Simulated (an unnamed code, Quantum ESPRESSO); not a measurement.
# CdH2 (invented, CdI2 type): band edges in two programs

Wanted: the same band-edge quantities of CdH2 (invented, CdI2 type) from two programs at one cell.

Method: DFT PBE, scalar-relativistic, plane waves, SG15 norm-conserving pseudopotentials, in the first sound run; inputs show where later runs differ, in Quantum ESPRESSO 7.5 and the unnamed code.

## Step 1: The structure

It takes space group P-3m1 (No. 164, trigonal). Conventional cell: a = 3.170 Å, b = 3.170 Å, c = 5.156 Å, α = 90.00°, β = 90.00°, γ = 120.00°. Nearest to Cd lie 6 H at 2.09 Å. Nearest to H lie 3 Cd at 2.09 Å. Farther neighbours are not listed.

## Step 2: Ground state, Quantum ESPRESSO

The self-consistent density of the unstrained cell, on which its band runs build.

scf.in reads:

```
 &control
    calculation='scf',
    prefix='x',
    outdir='./tmp',
    pseudo_dir='./pseudo',
    tprnfor=.true.,
    tstress=.true.,
 /
 &system
    ibrav=0,
    nat=3,
    ntyp=2,
    ecutwfc=60.0,
    occupations='fixed',
    nbnd=13,
 /
 &electrons
    conv_thr=1.0d-12,
    mixing_beta=0.7,
    electron_maxstep=100,
 /
ATOMIC_SPECIES
 Cd    112.4140  Cd.upf
 H       1.0080  H.upf
CELL_PARAMETERS angstrom
     3.169670941    0.000000000    0.000000000
    -1.584835470    2.745015557    0.000000000
     0.000000000    0.000000000    5.156278578
ATOMIC_POSITIONS crystal
 Cd     0.000000000   0.000000000   0.000000000
 H      0.333333333   0.666666667   0.197676118
 H      0.666666667   0.333333333   0.802323882
K_POINTS automatic
 9 9 4 0 0 0
```

On the command line:

```console
OMP_NUM_THREADS=1 mpirun -n 4 pw.x -nk 4 -in scf.in > scf.out
```

The log of the run:

```text
Program PWSCF v.7.5

     This program is part of the open-source Quantum ESPRESSO suite
     for quantum simulation of materials; please cite
         "P. Giannozzi et al., J. Phys.:Condens. Matter 21 395502 (2009);
         "P. Giannozzi et al., J. Phys.:Condens. Matter 29 465901 (2017);
         "P. Giannozzi et al., J. Chem. Phys. 152 154105 (2020);
     in publications or presentations arising from this work. More details at

     Message from routine setup:
     using ibrav=0 with symmetry is DISCOURAGED, use correct ibrav instead

     G-vector sticks info
     --------------------
     sticks:   dense  smooth     PW     G-vecs:    dense   smooth      PW
     Sum         595     595    187                19027    19027    3177

     Using Slab Decomposition

     bravais-lattice index     =            0
     lattice parameter (alat)  =       5.9898  a.u.
     unit-cell volume          =     302.7554 (a.u.)^3
     number of atoms/cell      =            3
     number of atomic types    =            2
     number of electrons       =        22.00
     number of Kohn-Sham states=           13
     kinetic-energy cutoff     =      60.0000  Ry
     charge density cutoff     =     240.0000  Ry
     scf convergence threshold =      1.0E-12
     mixing beta               =       0.7000
     number of iterations used =            8  plain     mixing
     Exchange-correlation= PBE
                           (   1   4   3   4   0   0   0)

     celldm(1)=   5.989810  celldm(2)=   0.000000  celldm(3)=   0.000000
     celldm(4)=   0.000000  celldm(5)=   0.000000  celldm(6)=   0.000000

     crystal axes: (cart. coord. in units of alat)
               a(1) = (   1.000000   0.000000   0.000000 )
               a(2) = (  -0.500000   0.866025   0.000000 )
               a(3) = (   0.000000   0.000000   1.626755 )

     reciprocal axes: (cart. coord. in units 2 pi/alat)
               b(1) = (  1.000000  0.577350 -0.000000 )
               b(2) = (  0.000000  1.154701  0.000000 )
               b(3) = (  0.000000 -0.000000  0.614721 )

     PseudoPot. # 1 for Cd read from file:
     ./pseudo/Cd.upf
     Pseudo is Norm-conserving, Zval = 20.0
     Using radial grid of  602 points,  6 beta functions with:
                l(1) =   0
                l(2) =   0
                l(3) =   1
                l(4) =   1
                l(5) =   2
                l(6) =   2

     PseudoPot. # 2 for H  read from file:
     ./pseudo/H.upf
     Pseudo is Norm-conserving, Zval =  1.0
     Using radial grid of  602 points,  2 beta functions with:
                l(1) =   0
                l(2) =   0

     atomic species   valence    mass     pseudopotential
     Cd               20.00   112.41400     Cd( 1.00)
     H                 1.00     1.00800     H ( 1.00)

     12 Sym. Ops., with inversion, found

   Cartesian axes

     site n.     atom                  positions (alat units)
         1        Cd     tau(   1) = (   0.0000000   0.0000000   0.0000000  )
         2        H      tau(   2) = (  -0.0000000   0.5773503   0.3215706  )
         3        H      tau(   3) = (   0.5000000   0.2886751   1.3051845  )

     number of k points=    43
                       cart. coord. in units 2pi/alat
        k(    1) = (   0.0000000   0.0000000   0.0000000), wk =   0.0061728
        k(    2) = (   0.0000000   0.0000000   0.1536802), wk =   0.0123457
        k(    3) = (   0.0000000   0.0000000  -0.3073603), wk =   0.0061728
        k(    4) = (   0.0000000   0.1283001   0.0000000), wk =   0.0370370
        k(    5) = (   0.0000000   0.1283001   0.1536802), wk =   0.0370370
        k(    6) = (   0.0000000   0.1283001  -0.3073603), wk =   0.0370370
        k(    7) = (   0.0000000   0.2566001   0.0000000), wk =   0.0370370
        k(    8) = (   0.0000000   0.2566001   0.1536802), wk =   0.0370370
        k(    9) = (   0.0000000   0.2566001  -0.3073603), wk =   0.0370370
        k(   10) = (   0.0000000   0.3849002   0.0000000), wk =   0.0370370
        k(   11) = (   0.0000000   0.3849002   0.1536802), wk =   0.0370370
        k(   12) = (   0.0000000   0.3849002  -0.3073603), wk =   0.0370370
        k(   13) = (   0.0000000   0.5132002   0.0000000), wk =   0.0370370
        k(   14) = (   0.0000000   0.5132002   0.1536802), wk =   0.0370370
        k(   15) = (   0.0000000   0.5132002  -0.3073603), wk =   0.0370370
        k(   16) = (   0.1111111   0.1924501   0.0000000), wk =   0.0370370
[...]
k(   36) = (   0.3333333   0.5773503  -0.3073603), wk =   0.0123457
        k(   37) = (   0.0000000   0.1283001  -0.1536802), wk =   0.0370370
        k(   38) = (   0.0000000   0.2566001  -0.1536802), wk =   0.0370370
        k(   39) = (   0.0000000   0.3849002  -0.1536802), wk =   0.0370370
        k(   40) = (   0.0000000   0.5132002  -0.1536802), wk =   0.0370370
        k(   41) = (  -0.1111111   0.3207501  -0.1536802), wk =   0.0740741
        k(   42) = (  -0.1111111   0.4490502  -0.1536802), wk =   0.0740741
        k(   43) = (  -0.2222222   0.5132002  -0.1536802), wk =   0.0740741

     Dense  grid:    19027 G-vectors     FFT dimensions: (  30,  30,  50)

     Initial potential from superposition of free atoms

     starting charge      21.9613, renormalised to      22.0000
     Starting wfcs are random

     per-process dynamical memory:    19.3 Mb

     Self-consistent Calculation

     iteration #  1     ecut=    60.00 Ry     beta= 0.70
     Davidson diagonalization with overlap
     ethr =  1.00E-02,  avg # of iterations =  9.5

     Threshold (ethr) on eigenvalues was too large:
     Diagonalizing with lowered threshold

     Davidson diagonalization with overlap
     ethr =  7.02E-04,  avg # of iterations =  1.3

     total energy              =    -313.07370321 Ry
     estimated scf accuracy    <       0.15018358 Ry

     iteration #  2     ecut=    60.00 Ry     beta= 0.70
     Davidson diagonalization with overlap
     ethr =  6.83E-04,  avg # of iterations =  2.0

     total energy              =    -313.10960792 Ry
     estimated scf accuracy    <       0.02303847 Ry

     iteration #  3     ecut=    60.00 Ry     beta= 0.70
     Davidson diagonalization with overlap
     ethr =  1.05E-04,  avg # of iterations =  2.1

     total energy              =    -313.11494769 Ry
     estimated scf accuracy    <       0.00020755 Ry

     iteration #  4     ecut=    60.00 Ry     beta= 0.70
     Davidson diagonalization with overlap
     ethr =  9.43E-07,  avg # of iterations =  3.3

     total energy              =    -313.11498357 Ry
     estimated scf accuracy    <       0.00001444 Ry

[...]
total energy              =    -313.11498661 Ry
     estimated scf accuracy    <          6.5E-11 Ry

     iteration #  9     ecut=    60.00 Ry     beta= 0.70
     Davidson diagonalization with overlap
     ethr =  2.93E-13,  avg # of iterations =  2.0

     total energy              =    -313.11498661 Ry
     estimated scf accuracy    <          1.6E-12 Ry

     iteration # 10     ecut=    60.00 Ry     beta= 0.70
     Davidson diagonalization with overlap
     ethr =  1.00E-13,  avg # of iterations =  1.0

     End of self-consistent calculation

          k = 0.0000 0.0000 0.0000 (  2359 PWs)   bands (ev):

   -96.3789 -57.4162 -57.4162 -57.4148  -3.2449  -2.4769  -2.4769  -1.9727
    -1.9727  -1.5057   2.8196   9.9561  15.1299

          k = 0.0000 0.0000 0.1537 (  2394 PWs)   bands (ev):

   -96.3789 -57.4162 -57.4162 -57.4148  -3.2333  -2.4768  -2.4768  -1.9732
    -1.9732  -1.4043   2.4204  10.9114  14.7292

          k = 0.0000 0.0000-0.3074 (  2412 PWs)   bands (ev):

   -96.3789 -57.4162 -57.4162 -57.4148  -3.2221  -2.4766  -2.4766  -1.9737
    -1.9737  -1.2873   2.0441  12.2897  13.9012

          k = 0.0000 0.1283 0.0000 (  2381 PWs)   bands (ev):

   -96.3787 -57.4189 -57.4169 -57.4145  -3.0762  -2.5398  -2.3968  -2.0873
    -1.9861  -1.3909   3.1685  10.1555  14.4271

          k = 0.0000 0.1283 0.1537 (  2392 PWs)   bands (ev):

   -96.3787 -57.4189 -57.4169 -57.4145  -3.0683  -2.5403  -2.3967  -2.0919
    -1.9867  -1.2854   2.7703  11.0606  14.3325

          k = 0.0000 0.1283-0.3074 (  2400 PWs)   bands (ev):

   -96.3787 -57.4189 -57.4169 -57.4145  -3.0596  -2.5409  -2.3966  -2.0950
    -1.9872  -1.1712   2.4019  12.2931  13.5919

          k = 0.0000 0.2566 0.0000 (  2373 PWs)   bands (ev):

   -96.3783 -57.4259 -57.4187 -57.4138  -2.9434  -2.4824  -2.2906  -2.1889
    -2.0184  -0.9346   4.0354  10.7357  11.8458

          k = 0.0000 0.2566 0.1537 (  2372 PWs)   bands (ev):

   -96.3783 -57.4259 -57.4187 -57.4138  -2.9460  -2.4832  -2.2961  -2.1889
    -2.0191  -0.8218   3.6432  11.0371  12.8883

          k = 0.0000 0.2566-0.3074 (  2388 PWs)   bands (ev):

   -96.3783 -57.4259 -57.4187 -57.4138  -2.9416  -2.4857  -2.3000  -2.1888
    -2.0198  -0.7179   3.3067  11.3818  12.5901

          k = 0.0000 0.3849 0.0000 (  2371 PWs)   bands (ev):

   -96.3778 -57.4339 -57.4208 -57.4129  -3.1649  -2.5114  -2.1327  -2.0669
    -1.9273   0.0916   4.9013   9.3592  11.4888

          k = 0.0000 0.3849 0.1537 (  2376 PWs)   bands (ev):

   -96.3778 -57.4339 -57.4208 -57.4129  -3.1695  -2.5176  -2.1287  -2.0678
    -1.9273   0.2013   4.5932   9.1976  11.6836

          k = 0.0000 0.3849-0.3074 (  2388 PWs)   bands (ev):

   -96.3778 -57.4339 -57.4208 -57.4129  -3.1684  -2.5236  -2.1239  -2.0685
    -1.9273   0.2833   4.3791   9.1083  11.2147

          k = 0.0000 0.5132 0.0000 (  2362 PWs)   bands (ev):

   -96.3775 -57.4390 -57.4222 -57.4124  -3.3270  -2.6073  -2.0893  -1.9838
    -1.7571   1.4517   4.5968   8.7462  10.4881

          k = 0.0000 0.5132 0.1537 (  2375 PWs)   bands (ev):

   -96.3775 -57.4390 -57.4222 -57.4124  -3.3302  -2.6127  -2.0903  -1.9765
    -1.7571   1.5410   4.5707   8.4479   9.9616

          k = 0.0000 0.5132-0.3074 (  2374 PWs)   bands (ev):

   -96.3775 -57.4390 -57.4222 -57.4124  -3.3313  -2.6180  -2.0912  -1.9687
    -1.7570   1.5976   4.6360   8.1247   9.4975

          k = 0.1111 0.1925 0.0000 (  2375 PWs)   bands (ev):

   -96.3784 -57.4236 -57.4184 -57.4140  -2.8296  -2.6770  -2.2373  -2.2214
    -2.0196  -1.0910   3.7755  10.5490  13.1655

          k = 0.1111 0.1925 0.1537 (  2383 PWs)   bands (ev):

[...]
k = 0.1111 0.1925-0.3074 (  2380 PWs)   bands (ev):

[...]
k = 0.1111 0.3208 0.0000 (  2375 PWs)   bands (ev):

[...]
k = 0.1111 0.3208 0.1537 (  2383 PWs)   bands (ev):

[...]
k = 0.1111 0.3208-0.3074 (  2380 PWs)   bands (ev):

[...]
k = 0.1111 0.4491 0.0000 (  2367 PWs)   bands (ev):

[...]
k = 0.1111 0.4491 0.1537 (  2368 PWs)   bands (ev):

[...]
k = 0.1111 0.4491-0.3074 (  2372 PWs)   bands (ev):

[...]
k = 0.1111 0.5774 0.0000 (  2372 PWs)   bands (ev):

[...]
k = 0.1111 0.5774 0.1537 (  2374 PWs)   bands (ev):

[...]
k = 0.1111 0.5774-0.3074 (  2382 PWs)   bands (ev):

[...]
k = 0.2222 0.3849 0.0000 (  2377 PWs)   bands (ev):

[...]
k = 0.2222 0.3849 0.1537 (  2380 PWs)   bands (ev):

[...]
k = 0.2222 0.3849-0.3074 (  2376 PWs)   bands (ev):

[...]
k = 0.2222 0.5132 0.0000 (  2369 PWs)   bands (ev):

[...]
k = 0.2222 0.5132 0.1537 (  2371 PWs)   bands (ev):

[...]
k = 0.2222 0.5132-0.3074 (  2358 PWs)   bands (ev):

[...]
k = 0.3333 0.5774 0.0000 (  2400 PWs)   bands (ev):

[...]
k = 0.3333 0.5774 0.1537 (  2358 PWs)   bands (ev):

[...]
k = 0.3333 0.5774-0.3074 (  2358 PWs)   bands (ev):

   -96.3772 -57.4329 -57.4329 -57.4120  -2.7408  -2.7408  -2.2896  -2.2896
    -1.9952   4.1568   4.1568   7.1741  11.0434

          k = 0.0000 0.1283-0.1537 (  2392 PWs)   bands (ev):

   -96.3787 -57.4189 -57.4169 -57.4145  -3.0671  -2.5405  -2.3967  -2.0909
    -1.9867  -1.2896   2.7745  11.0661  14.0488

          k = 0.0000 0.2566-0.1537 (  2372 PWs)   bands (ev):

   -96.3783 -57.4259 -57.4187 -57.4138  -2.9390  -2.4850  -2.2950  -2.1888
    -2.0191  -0.8404   3.6731  11.1987  11.9925

          k = 0.0000 0.3849-0.1537 (  2376 PWs)   bands (ev):

   -96.3778 -57.4339 -57.4208 -57.4129  -3.1637  -2.5176  -2.1278  -2.0677
    -1.9274   0.1663   4.6888   9.1239  11.3205

          k = 0.0000 0.5132-0.1537 (  2375 PWs)   bands (ev):

   -96.3775 -57.4390 -57.4222 -57.4124  -3.3281  -2.6127  -2.0902  -1.9760
    -1.7571   1.5048   4.6680   8.3393   9.9461

          k =-0.1111 0.3208-0.1537 (  2383 PWs)   bands (ev):

   -96.3779 -57.4305 -57.4209 -57.4132  -2.9532  -2.5001  -2.3709  -2.0878
    -1.9843  -0.1844   4.3653  10.3808  11.2834

          k =-0.1111 0.4491-0.1537 (  2368 PWs)   bands (ev):

   -96.3775 -57.4365 -57.4232 -57.4125  -3.1722  -2.5433  -2.1890  -2.0851
    -1.8741   1.1379   4.9925   8.4696  10.4744

          k =-0.2222 0.5132-0.1537 (  2371 PWs)   bands (ev):

   -96.3773 -57.4363 -57.4278 -57.4121  -3.0074  -2.4713  -2.4229  -2.1428
    -1.9528   2.6061   4.8775   7.7912  10.2335

     highest occupied, lowest unoccupied level (ev):     5.2578    6.8923

!    total energy              =    -313.11498661 Ry
     estimated scf accuracy    <          3.0E-14 Ry

     The total energy is the sum of the following terms:
     one-electron contribution =    -259.34939747 Ry
     hartree contribution      =     128.38822244 Ry
     xc contribution           =     -29.07243612 Ry
     ewald contribution        =    -153.08137546 Ry

     convergence has been achieved in  10 iterations

     Forces acting on atoms (cartesian axes, Ry/au):

     atom    1 type  1   force =     0.00000000    0.00000000    0.00000000
     atom    2 type  2   force =    -0.00000000   -0.00000000   -0.00000874
     atom    3 type  2   force =     0.00000000    0.00000000    0.00000874

     Total force =     0.000012     Total SCF correction =     0.000000

     Computing stress (Cartesian axis) and pressure

          total   stress  (Ry/bohr**3)                   (kbar)     P=       -0.72
  -0.00000444   0.00000000  -0.00000000           -0.65        0.00       -0.00
   0.00000000  -0.00000444  -0.00000000            0.00       -0.65       -0.00
   0.00000000   0.00000000  -0.00000591            0.00        0.00       -0.87

     Writing all to output data dir ./tmp/x.save/ :
     XML data file, charge density, pseudopotentials, collected wavefunctions

   JOB DONE.
```

The job ended after 6.5 s (4 MPI ranks of Arm Neoverse V1, shared host; peak memory 0.09 GiB; 26 s of CPU time).

A gap read on the k-mesh alone can miss the band edges.

This step gave:

* free energy: -4260.1464 eV
* energy per atom: -1420.0488 eV
* volume per atom: 14.95 Å³
* pressure: -0.07233 GPa
* gap on the ground-state mesh: 1.635 eV

At this level the gap is 1.63 eV on the k-mesh of the self-consistent run, which can miss the band edges.

[end of part 1 of 4]

[Launcher and loader lines and one remark on files are left out of these logs.]

[Logs are printed without paths, hosts, clocks, repeated set-up lines and the standing remarks that a program may print on its own settings, such as how far it seeks lower states.]

[Hosts, paths, dates, database ids (printed as entryN), source tags and the programs' standing remarks are cut or masked in the printed files.]
